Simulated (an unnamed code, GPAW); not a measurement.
**Geometry or basis: what sets the conductance of an Ir chain with an Ag atom bridging one bond**

Aim: the conductance of an Ir chain with an Ag atom bridging one bond after relaxation, and whether geometry, basis or functional moves it most.

Method: unnamed-code plane waves; relaxation of the junction with the lead ends held, in the first sound run; inputs show where later runs differ, in GPAW 26.7.0 and the unnamed code.

### Step 1. Set-up

The cell holds 17 atoms: 16 Ir and 1 Ag. Cell: a = 9.000 Å, b = 9.000 Å, c = 37.000 Å, α = 90.0°, β = 90.0°, γ = 90.0°. Regions: left lead, 8 atoms (8 Ir); channel, 1 atom (1 Ag); right lead, 8 atoms (8 Ir). Vacuum lies along a and b. The structure is stacked along c, and the current runs across the ab planes.

### Step 2. Relaxing the atoms

Transmission follows bond lengths closely, so the atoms between the held lead ends are relaxed first, from a slightly shaken start that lets symmetry break.

Contents of input.yaml:

```yaml
crystal:
  lattice:
    - [9.0, 0.0, 0.0]
    - [0.0, 9.0, 0.0]
    - [0.0, 0.0, 37.0]
  atoms:
    - { symbol: Ir, position: [0.5, 0.5, 0.0310810811] }
    - { symbol: Ir, position: [0.5, 0.5, 0.0932432432] }
    - { symbol: Ir, position: [0.5, 0.5, 0.1554054054] }
    - { symbol: Ir, position: [0.5, 0.5, 0.2175675676] }
    - { symbol: Ir, position: [0.5, 0.5, 0.2797297297] }
    - { symbol: Ir, position: [0.5, 0.5, 0.3418918919] }
    - { symbol: Ir, position: [0.5036708748, 0.5011281043, 0.4036162393] }
    - { symbol: Ir, position: [0.4957991938, 0.4936845958, 0.4662313283] }
    - { symbol: Ag, position: [0.7321598367, 0.4970928135, 0.4998200247] }
    - { symbol: Ir, position: [0.4998271799, 0.4924107239, 0.5345339026] }
    - { symbol: Ir, position: [0.493243848, 0.506198747, 0.596424785] }
    - { symbol: Ir, position: [0.5, 0.5, 0.6581081081] }
    - { symbol: Ir, position: [0.5, 0.5, 0.7202702703] }
    - { symbol: Ir, position: [0.5, 0.5, 0.7824324324] }
    - { symbol: Ir, position: [0.5, 0.5, 0.8445945946] }
    - { symbol: Ir, position: [0.5, 0.5, 0.9067567568] }
    - { symbol: Ir, position: [0.5, 0.5, 0.9689189189] }
kpoints:
  mp_grid: { grid: [1, 1, 2] }
hamiltonian:
  xc: pbe
scf:
  occupations: { method: fermi_dirac, width: 0.1 }
relax:
  f_tol: 0.03
  max_steps: 80
  constraints: [{ sites: [0, 1, 2, 3, 4, 5, 11, 12, 13, 14, 15, 16] }]
```

Command:

```console
> dft run input.yaml --threads 4 --pin off --max-ram 8192MiB --backend cpu --events-out ev --progress --plain --runs-dir out
```

Numbers of over 12 decimals in the logs are rounded to 6 here.

Log:

```text
Engine: dft, x86_64-unknown-linux-gnu
Pseudopotentials: kind: paw
Pseudopotential: Ir, paw, valence charge 17, recommended cutoff 420 eV (normal), Ir.paw
Pseudopotential: Ag, paw, valence charge 19, recommended cutoff 420 eV (normal), Ag.paw
Functional definition: PBE
  parameter kappa = 0.804
  parameter beta = 0.066725
  exchange = pbe_x(kappa = kappa, mu = beta*pi^2/3)
  correlation = pbe_c(beta = beta)
Crystal: 17 atoms, lattice volume = 2997.000 Å³
Basis set: ecut = 420 eV, 58559 PW (Γ), exchange–correlation on 128×128×500 points (8 copies of the dense FFT grid, shifted against one another)
Bands: 175, of which v1, the nominal top of the filled ones, is band 146 counted from 1 (145 counted from 0)
Symmetry: 1 space group operations
Space group: P1 (ITA 1), of the structure as read, at distance tolerance 1.4e-4 Å
k-points: 2
Non-local potential: Ir, projectors of the file, l = 0: 3, l = 1: 2, l = 2: 2, l = 3: 1
Non-local potential: Ag, projectors of the file, l = 0: 3, l = 1: 2, l = 2: 2, l = 3: 1
PAW form: soft (Blöchl's): semilocal exchange-correlation on the pseudo side does not see the compensation charge
PAW one-centre angular grid: Ir, 590 points (default); XC on 64 Gauss nodes
PAW one-centre angular grid: Ag, 590 points (default); XC on 64 Gauss nodes
Initial density: superposition of atomic densities (neutral atoms: chi_scale 0, normalization atom), corrected by the library's trained network
Initial wavefunctions: pseudopotential atomic-orbital guess
Functional: x = pbe(κ = 0.804, μ = 0.219515), c = pbe(β = 0.066725)
SCF iter   1: F=—  HF=-198494.107507 eV  |F-HF|=—  |Δ(HF+E_count)|=         —  Δρ=1.03e-2  dr2=2.67e1  ethr=1.77e-3  ⟨swp⟩=6.5  Hψ=1318  notcnv=0  defer=2
preconditioner: auto → LDOS  [metal: Δε(μ)=0.002 eV  Ē_g=3.819 eV  σ=0.100 eV  W_gap=0.00  n_scr=328 (ndim 8)  ℏωp=8.4 eV  f_vac=0.749  D(μ)=51.43/eV (n_scr^D=288)  β→1.0]
SCF iter   2: F=—  HF=-198493.975243 eV  |F-HF|=—  |Δ(HF+E_count)|=   1.32e-1  Δρ=2.71e-3  dr2=2.55e-1  ethr=1.77e-3  ⟨swp⟩=2.5  Hψ=432  notcnv=0  defer=7
SCF iter   3: F=—  HF=-198493.994219 eV  |F-HF|=—  |Δ(HF+E_count)|=   1.90e-2  Δρ=1.86e-3  dr2=1.04e-1  ethr=8.78e-5  ⟨swp⟩=2.0  Hψ=554  notcnv=0  defer=7
SCF iter   4: F=—  HF=-198493.974099 eV  |F-HF|=—  |Δ(HF+E_count)|=   2.01e-2  Δρ=3.11e-4  dr2=5.08e-3  ethr=3.57e-5  ⟨swp⟩=2.5  Hψ=577  notcnv=0  defer=7
SCF iter   5: F=—  HF=-198493.975034 eV  |F-HF|=—  |Δ(HF+E_count)|=   9.35e-4  Δρ=2.26e-4  dr2=2.30e-3  ethr=1.75e-6  ⟨swp⟩=3.0  Hψ=520  notcnv=0  defer=7
SCF iter   6: F=—  HF=-198493.974916 eV  |F-HF|=—  |Δ(HF+E_count)|=   1.17e-4  Δρ=6.72e-5  dr2=2.86e-4  ethr=7.90e-7  ⟨swp⟩=1.5  Hψ=405  notcnv=0  defer=7
SCF iter   7: F=—  HF=-198493.974938 eV  |F-HF|=—  |Δ(HF+E_count)|=   2.12e-5  Δρ=2.86e-5  dr2=4.52e-5  ethr=9.83e-8  ⟨swp⟩=2.0  Hψ=487  notcnv=0  defer=7
SCF iter   8: F=-198493.974936 eV  HF=-198493.974946 eV  |F-HF|=1.02e-5  |Δ(HF+E_count)|=   8.36e-6  Δρ=1.41e-5  dr2=1.30e-5  ethr=7.73e-9  ⟨swp⟩=4.0  Hψ=1104  notcnv=0
SCF 1 converged in 8 iterations: F = -198493.974936 eV  dr2 = 1.30e-5
  greatest PAW one-centre occupation: 1.000 electrons in one spin orbital (limit 2), on the Ag atom at site 8 (counted from 0), in its partial waves of l = 0
relax step   1: F+E_penalty+E_count = -198493.97493578 eV  Δ(F+E_penalty+E_count) = +0.000e0 eV  max|allowed force component| = 2.775e0 eV/Å  Δτ_max = 0.0000 Å  (8 SCF iters, dr2 threshold 2.25e-5 eV, accepted)
Initial density: handed on by an earlier stage of this run
Initial wavefunctions: those handed on with the density
iter 1 solved again at ethr=6.86e-5 eV; its pass at ethr=3.10e-3 eV (dr2=2.00e-1 eV) is discarded
SCF iter   1: F=—  HF=-198494.355138 eV  |F-HF|=—  |Δ(HF+E_count)|=         —  Δρ=2.70e-3  dr2=2.75e-1  ethr=6.86e-5  ⟨swp⟩=1.5  Hψ=1135  notcnv=0  defer=7
eigensolver tolerance schedule calibrated: the retry pair's looser diagonalisation under-reported the residual by θ = 0.27 (0.17/decade); ethr = c·dr2/N_el runs at the constant in force after the calibration composes with the one it found (an armed cap, an earlier calibration), c = 3.7e-2
preconditioner: auto → LDOS  [metal: Δε(μ)=0.027 eV  Ē_g=3.762 eV  σ=0.100 eV  W_gap=0.07  n_scr=328 (ndim 8)  ℏωp=8.4 eV  f_vac=0.759  D(μ)=51.14/eV (n_scr^D=288)  β→1.0]
SCF iter   2: F=—  HF=-198494.335481 eV  |F-HF|=—  |Δ(HF+E_count)|=   1.97e-2  Δρ=1.84e-3  dr2=9.41e-2  ethr=3.46e-5  ⟨swp⟩=3.0  Hψ=673  notcnv=0  defer=7
SCF iter   3: F=—  HF=-198494.317905 eV  |F-HF|=—  |Δ(HF+E_count)|=   1.76e-2  Δρ=6.13e-4  dr2=1.29e-2  ethr=1.19e-5  ⟨swp⟩=3.0  Hψ=720  notcnv=0  defer=7
SCF iter   4: F=—  HF=-198494.315526 eV  |F-HF|=—  |Δ(HF+E_count)|=   2.38e-3  Δρ=1.68e-4  dr2=1.56e-3  ethr=1.63e-6  ⟨swp⟩=2.0  Hψ=603  notcnv=0  defer=7
SCF iter   5: F=—  HF=-198494.315443 eV  |F-HF|=—  |Δ(HF+E_count)|=   8.30e-5  Δρ=6.68e-5  dr2=2.57e-4  ethr=1.97e-7  ⟨swp⟩=2.0  Hψ=600  notcnv=0  defer=7
SCF iter   6: F=-198494.315441 eV  HF=-198494.315474 eV  |F-HF|=3.31e-5  |Δ(HF+E_count)|=   3.06e-5  Δρ=2.49e-5  dr2=4.01e-5  ethr=1.26e-8  ⟨swp⟩=2.5  Hψ=1125  notcnv=0
SCF 2 converged in 6 iterations: F = -198494.315441 eV  dr2 = 4.01e-5
relax step   2: F+E_penalty+E_count = -198494.31544050 eV  Δ(F+E_penalty+E_count) = -3.405e-1 eV  max|allowed force component| = 3.635e-1 eV/Å  Δτ_max = 0.1981 Å  (6 SCF iters, dr2 threshold 1.00e-4 eV, accepted)
SCF iter   1: F=—  HF=-198494.467246 eV  |F-HF|=—  |Δ(HF+E_count)|=         —  Δρ=3.24e-3  dr2=2.36e-1  ethr=1.23e-3  ⟨swp⟩=4.0  Hψ=724  notcnv=0  defer=7
preconditioner: auto → LDOS  [metal: Δε(μ)=0.043 eV  Ē_g=3.725 eV  σ=0.100 eV  W_gap=0.11  n_scr=328 (ndim 8)  ℏωp=8.4 eV  f_vac=0.759  D(μ)=50.96/eV (n_scr^D=288)  β→1.0]
SCF iter   2: F=—  HF=-198494.455195 eV  |F-HF|=—  |Δ(HF+E_count)|=   1.21e-2  Δρ=1.63e-3  dr2=2.36e-1  ethr=8.10e-5  ⟨swp⟩=2.0  Hψ=719  notcnv=0  defer=7
SCF iter   3: F=—  HF=-198494.438158 eV  |F-HF|=—  |Δ(HF+E_count)|=   1.70e-2  Δρ=5.43e-4  dr2=2.58e-2  ethr=8.10e-5  ⟨swp⟩=2.0  Hψ=416  notcnv=0  defer=7
SCF iter   4: F=—  HF=-198494.438368 eV  |F-HF|=—  |Δ(HF+E_count)|=   2.10e-4  Δρ=3.15e-4  dr2=4.60e-3  ethr=8.88e-6  ⟨swp⟩=2.0  Hψ=416  notcnv=0  defer=7
SCF iter   5: F=—  HF=-198494.437770 eV  |F-HF|=—  |Δ(HF+E_count)|=   5.97e-4  Δρ=9.79e-5  dr2=5.79e-4  ethr=1.58e-6  ⟨swp⟩=2.0  Hψ=568  notcnv=0  defer=7
SCF iter   6: F=—  HF=-198494.437783 eV  |F-HF|=—  |Δ(HF+E_count)|=   1.28e-5  Δρ=4.65e-5  dr2=1.72e-4  ethr=1.99e-7  ⟨swp⟩=2.0  Hψ=351  notcnv=0  defer=7
SCF iter   7: F=—  HF=-198494.437782 eV  |F-HF|=—  |Δ(HF+E_count)|=   9.89e-7  Δρ=1.44e-5  dr2=1.24e-5  ethr=5.90e-8  ⟨swp⟩=1.0  Hψ=343  notcnv=0  defer=7
SCF iter   8: F=-198494.437781 eV  HF=-198494.437782 eV  |F-HF|=1.56e-6  |Δ(HF+E_count)|=   2.28e-7  Δρ=6.32e-6  dr2=2.70e-6  ethr=2.84e-9  ⟨swp⟩=4.0  Hψ=972  notcnv=0
SCF 3 converged in 8 iterations: F = -198494.437781 eV  dr2 = 2.70e-6
relax step   3: F+E_penalty+E_count = -198494.43778064 eV  Δ(F+E_penalty+E_count) = -1.223e-1 eV  max|allowed force component| = 2.732e-1 eV/Å  Δτ_max = 0.2000 Å  (8 SCF iters, dr2 threshold 8.26e-6 eV, accepted)
[... from here on, the SCF cycles and remarks between the steps are left out ...]
relax step   4: F+E_penalty+E_count = -198494.52954990 eV  Δ(F+E_penalty+E_count) = -9.177e-2 eV  max|allowed force component| = 2.253e-1 eV/Å  Δτ_max = 0.1902 Å  (8 SCF iters, dr2 threshold 4.67e-6 eV, accepted)
relax step   5: F+E_penalty+E_count = -198494.56664710 eV  Δ(F+E_penalty+E_count) = -3.710e-2 eV  max|allowed force component| = 1.298e-1 eV/Å  Δτ_max = 0.2000 Å  (7 SCF iters, dr2 threshold 2.87e-5 eV, accepted)
relax step   6: F+E_penalty+E_count = -198494.57672471 eV  Δ(F+E_penalty+E_count) = -1.008e-2 eV  max|allowed force component| = 2.317e-1 eV/Å  Δτ_max = 0.1930 Å  (9 SCF iters, dr2 threshold 5.59e-6 eV, accepted)
relax step   7: F+E_penalty+E_count = -198494.60408468 eV  Δ(F+E_penalty+E_count) = -2.736e-2 eV  max|allowed force component| = 1.022e-1 eV/Å  Δτ_max = 0.2000 Å  (7 SCF iters, dr2 threshold 1.78e-5 eV, accepted)
relax step   8: F+E_penalty+E_count = -198494.61475202 eV  Δ(F+E_penalty+E_count) = -1.067e-2 eV  max|allowed force component| = 7.085e-2 eV/Å  Δτ_max = 0.2000 Å  (8 SCF iters, dr2 threshold 2.04e-6 eV, accepted)
relax step   9: F+E_penalty+E_count = -198494.62363132 eV  Δ(F+E_penalty+E_count) = -8.879e-3 eV  max|allowed force component| = 1.191e-1 eV/Å  Δτ_max = 0.1957 Å  (9 SCF iters, dr2 threshold 9.77e-7 eV, accepted)
relax step  10: F+E_penalty+E_count = -198494.62480443 eV  Δ(F+E_penalty+E_count) = -1.173e-3 eV  max|allowed force component| = 6.296e-2 eV/Å  Δτ_max = 0.0738 Å  (6 SCF iters, dr2 threshold 6.81e-6 eV, accepted)
relax step  11: F+E_penalty+E_count = -198494.62676810 eV  Δ(F+E_penalty+E_count) = -1.964e-3 eV  max|allowed force component| = 2.312e-2 eV/Å  Δτ_max = 0.0447 Å  (7 SCF iters, dr2 threshold 1.11e-6 eV, accepted)
iter 1 solved again at ethr=2.11e-10 eV; its pass at ethr=3.10e-3 eV (dr2=6.13e-7 eV) is discarded
SCF iter   1: F=—  HF=-198494.626833 eV  |F-HF|=—  |Δ(HF+E_count)|=         —  Δρ=3.14e-6  dr2=6.10e-7  ethr=2.11e-10  ⟨swp⟩=1.0  Hψ=824  notcnv=0  defer=6
preconditioner: auto → LDOS  [metal: Δε(μ)=0.041 eV  Ē_g=3.651 eV  σ=0.100 eV  W_gap=0.10  n_scr=328 (ndim 8)  ℏωp=8.4 eV  f_vac=0.758  D(μ)=51.63/eV (n_scr^D=288)  β→1.0]
SCF iter   2: F=—  HF=-198494.626769 eV  |F-HF|=—  |Δ(HF+E_count)|=   6.42e-5  Δρ=2.55e-6  dr2=3.48e-7  ethr=2.10e-10  ⟨swp⟩=2.5  Hψ=511  notcnv=0  defer=6
SCF iter   3: F=—  HF=-198494.626769 eV  |F-HF|=—  |Δ(HF+E_count)|=   5.49e-8  Δρ=1.23e-6  dr2=1.01e-7  ethr=1.20e-10  ⟨swp⟩=3.0  Hψ=573  notcnv=0  defer=6
SCF iter   4: F=-198494.626769 eV  HF=-198494.626769 eV  |F-HF|=1.34e-8  |Δ(HF+E_count)|=   5.53e-9  Δρ=5.67e-7  dr2=1.73e-8  ethr=3.44e-11  ⟨swp⟩=3.0  Hψ=816  notcnv=0
SCF 12 converged in 4 iterations: F = -198494.626769 eV  dr2 = 1.73e-8
relax step  12: F+E_penalty+E_count = -198494.62676858 eV  Δ(F+E_penalty+E_count) = -4.791e-7 eV  max|allowed force component| = 2.324e-2 eV/Å  Δτ_max = 0.0000 Å  (4 SCF iters, accepted)
SCF converged after 4 iterations
Free energy (F): -198494.626769 eV
Harris-Foulkes:  -198494.626769 eV  (|F-HF|=1.34e-8)
Internal energy: -198493.011618 eV  (E = F + TS)
E sigma→0 (E₀):  -198493.819193 eV
Entropy (-TS):   -1.615151 eV (-95.009 meV/atom)
Fermi energy:    -3.158717 eV
--- Per-component energies (eV) ---
  E_band       = -9300.629033
  E_kinetic    = 10430.226233
  E_local      = -93303.203432  (includes V_loc(G=0)·N_el)
  E_nonlocal   = 1306.113033
  E_hartree    = 40672.358957
  E_xc         = -4395.696628
  E_vxc        = -4928.488178  (∫ρ·V_xc dr)
  E_paw        = -151494.588165  (= ΣΔE_a)
  E_vpaw       = -4149.996405  (= ΣTr[D̂ρ^β])
  E_aug_tail   = 0.001365  (compensation charges beyond the density's cutoff)
  E_ewald      = -1708.222981
  E_smearing   = -1.615151  (= −TS)
  E_closure    = -0.000000  (closes the sum)
  Σ components = -198494.626769   (vs F -198494.626769, Δ=0.00e0)
--- Forces (eV/Å), atoms counted from 1 ---
  atom   1  Ir     0.00387348    -0.02629314     0.05659939
  atom   2  Ir     0.00757926    -0.01956739     0.01672710
  atom   3  Ir    -0.01199127     0.00510350    -0.14351689
  atom   4  Ir     0.00386254     0.00754157     0.11850417
  atom   5  Ir     0.04913520    -0.15671272     0.39446957
  atom   6  Ir    -0.05603049     0.22773720     1.30318060
  atom   7  Ir    -0.00672492     0.00023059    -0.00149733
  atom   8  Ir     0.00232654     0.01317331    -0.01738654
  atom   9  Ag     0.00295096    -0.00025773     0.00587194
  atom  10  Ir     0.00377911    -0.02324174     0.01431558
  atom  11  Ir    -0.00153414     0.00865483    -0.00884637
  atom  12  Ir    -0.00427250    -0.23399234    -1.29878906
  atom  13  Ir     0.01183956     0.16481176    -0.39042598
  atom  14  Ir     0.00556126    -0.00630866    -0.11853423
  atom  15  Ir    -0.01073664    -0.00812998     0.14195412
  atom  16  Ir     0.00280218     0.02083761    -0.01598186
  atom  17  Ir    -0.00244318     0.02645629    -0.05664003
  max |Σ_I F_I| component: 4.30e-5 eV/Å
--- Relaxed structure (12 steps of the walk, 12 accepted, 0 SCFs on fresh bases) ---
  F+E_penalty+E_count = -198494.62676858 eV   max|allowed force component| = 2.324e-2 eV/Å
  atoms:
    - { symbol: Ir, position: [0.5, 0.5, 0.0310810811] }
    - { symbol: Ir, position: [0.5, 0.5, 0.0932432432] }
    - { symbol: Ir, position: [0.5, 0.5, 0.1554054054] }
    - { symbol: Ir, position: [0.5, 0.5, 0.217568] }
    - { symbol: Ir, position: [0.5, 0.5, 0.2797297297] }
    - { symbol: Ir, position: [0.5, 0.5, 0.3418918919] }
    - { symbol: Ir, position: [0.517805, 0.448429, 0.405814] }
    - { symbol: Ir, position: [0.500666, 0.535277, 0.466914] }
    - { symbol: Ag, position: [0.762141, 0.525414, 0.499680] }
    - { symbol: Ir, position: [0.508079, 0.467097, 0.533069] }
    - { symbol: Ir, position: [0.505572, 0.554680, 0.594226] }
    - { symbol: Ir, position: [0.5, 0.5, 0.6581081081] }
    - { symbol: Ir, position: [0.5, 0.5, 0.7202702703] }
    - { symbol: Ir, position: [0.5, 0.5, 0.782432] }
    - { symbol: Ir, position: [0.5, 0.5, 0.844595] }
    - { symbol: Ir, position: [0.5, 0.5, 0.9067567568] }
    - { symbol: Ir, position: [0.5, 0.5, 0.968919] }
```

Elapsed: 1.9 min, on 4 threads of Intel Xeon Platinum 8375C at 2.90GHz (Ice Lake), shared host; peak memory 4.6 GiB; 7 min of CPU time.

Relaxation path:

```csv
step,energy less that of the first step (eV),largest force component (eV/Å)
1,0.0000,2.7754
2,-0.3405,0.3635
3,-0.4628,0.2732
4,-0.5546,0.2253
5,-0.5917,0.1298
6,-0.6018,0.2317
7,-0.6291,0.1022
8,-0.6398,0.0709
9,-0.6487,0.1191
10,-0.6499,0.0630
11,-0.6518,0.0231
12,-0.6518,0.0232
```

The atoms that moved most (Å):

```csv
atom,dx,dy,dz,length
Ir7,0.127,-0.474,0.081,0.498
Ir11,0.111,0.436,-0.081,0.458
Ir8,0.044,0.374,0.025,0.378
Ag9,0.270,0.255,-0.005,0.371
Ir10,0.074,-0.228,-0.054,0.246
```

This step gave:

| Item | Value |
| --- | --- |
| free energy | -198494.6268 eV |
| smearing term TS | 1.615 eV |
| symmetry operations | 1 |

The relaxation lowered the energy of the cell by 0.652 eV.

(Part 1 of 4 ends here.)

[Logs are printed without paths, hosts, clocks, repeated set-up lines and the standing remarks that a program may print on its own settings, such as how far it seeks lower states.]

[Hosts, paths, dates, database ids (printed as entryN), source tags and the programs' standing remarks are cut or masked in the printed files.]
